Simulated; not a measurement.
# Calculated records

## Stack of H-GaAs-Cl chair under honeycomb GaP, unshifted in a perpendicular field

The cell holds 6 atoms: 1 Cl, 1 As, 2 Ga, 1 H and 1 P. Its edges and angles: a = 3.910 Å, b = 3.910 Å, c = 25.050 Å, α = 90.0°, β = 90.0°, γ = 120.0°. Regions: layer 1: H-GaAs-Cl chair, 4 atoms (1 Cl, 1 As, 1 Ga and 1 H); layer 2: honeycomb GaP, 2 atoms (1 P and 1 Ga). Vacuum lies along c.

```yaml
method: plane-wave DFT, PBEsol-D3(BJ), built-in PAW (and 4 further levels or steps)
program: unnamed code
settings_of_one_run: cutoff 420 eV, 12×12×1 k-mesh, smearing width 0.05 eV, 2 layers, stack of H-GaAs-Cl chair under honeycomb GaP, unshifted
cost: 13 runs, 6.8 min in all on 4 threads of Arm Neoverse V2, shared host (the runs of this entry)
notes: The program’s warnings: xc potential rough in thin density. Semilocal functionals give gaps that are too small, and excitons are not included. The field series itself is without spin-orbit coupling.
gap_without_field: 0.886 eV
ionisation_energy_upper_face: 6.00 eV
electron_affinity_upper_face: 5.11 eV
step_between_the_vacuum_levels: 0.946 eV
equivalent_conductor_thickness_atoms_held: 8.36 Å
equivalent_conductor_thickness_atoms_relaxed: 8.65 Å
largest_split_over_2k_that_stays_linear_in_k_at_0_v_a: 0.260 eV Å
largest_split_over_2k_that_stays_linear_in_k_at_0p2_v_a: 0.266 eV Å
```

The induced dipole equals that of a perfect conductor 8.36 Å thick, while the outer atoms lie 7.05 Å apart; an out-of-plane ε follows only once a thickness t is chosen, by 1 − 1/ε = 8.36 Å / t. The two faces differ: the vacuum level above lies 0.95 eV higher than the one below.

[Logs are printed without paths, hosts, clocks, repeated set-up lines and the standing remarks that a program may print on its own settings, such as how far it seeks lower states.]

[Hosts, paths, dates, database ids (printed as entryN), source tags and the programs' standing remarks are cut or masked in the printed files.]

[Maps of the electrostatic potential energy from the program leave out the sawtooth potential of an applied field or a dipole correction, so their vacuum need not be flat; planar profiles and work functions include it.]
